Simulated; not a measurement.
# Is the response still linear at 0.3 V/Å? 2H-LaBr2 bilayer, 2H (AA')

The dipole of a slab grows in proportion to a weak field along its normal. Does the weak-field slope carry to a strong field?

How it was computed: unnamed code, plane waves with PAW datasets (the program's set soft_2), LDA; atoms held at their relaxed places, 18 Å of vacuum, dipole correction, cell area 14.00 Å², spin-polarised, 12×12 k-points, smearing 0.05 eV. Without field the slab has no gap over 0.05 eV.

```
  run  field (V/Å)  dipole (e·Å)
run 1        −0.05      −0.04547
run 2         0.00       0.00000
run 3         0.05       0.04547
run 4         0.10       0.09095
run 5         0.30             ?
```

**Question.** What value belongs in the row marked “?”, and how far can the other rows tell?

A least-squares line through the 4 rows shown has slope 0.909460 and intercept 0.000001; no row lies more than 0.00001 e·Å off it. A perfect conductor with that slope would be 180.95 × 0.90946 / 14.00 = 11.75 Å thick. At 0.30 it gives 0.909460 × 0.30 + 0.000001 = 0.27284 e·Å, beyond the rows fitted. Rounding and scatter of the rows alone allow about ±0.00002 e·Å there.

The run itself gives 0.27318 e·Å: a miss of +0.00034 e·Å. That is under 1 % of the induced dipole, so the response is still linear.

Caveats: Ions are held, so this is the electronic response. Of the series that stay linear within 1 %, this collection keeps about one in seven, and it keeps all that bend. With a small gap or none the response hangs on mesh and smearing, which were not varied here. Spin-orbit coupling is left out, which changes the bands of elements this heavy.

Measured cost of this study's runs, whether or not they are used above (LDA, spin-polarised, LaBr2, 6 atoms, k-mesh 12×12×1, cutoff 420 eV), all on 4 threads of Arm Neoverse V1, shared host:

| run | runs | wall time |
| --- | --- | --- |
| cell relaxation | 1 | 3.3 min |
| SCF, bands and DOS | 2 | 45 to 48 s each |
| SCF and bands | 4 | 36 to 37 s each |

[Logs are printed without paths, hosts, clocks, repeated set-up lines and the standing remarks that a program may print on its own settings, such as how far it seeks lower states.]
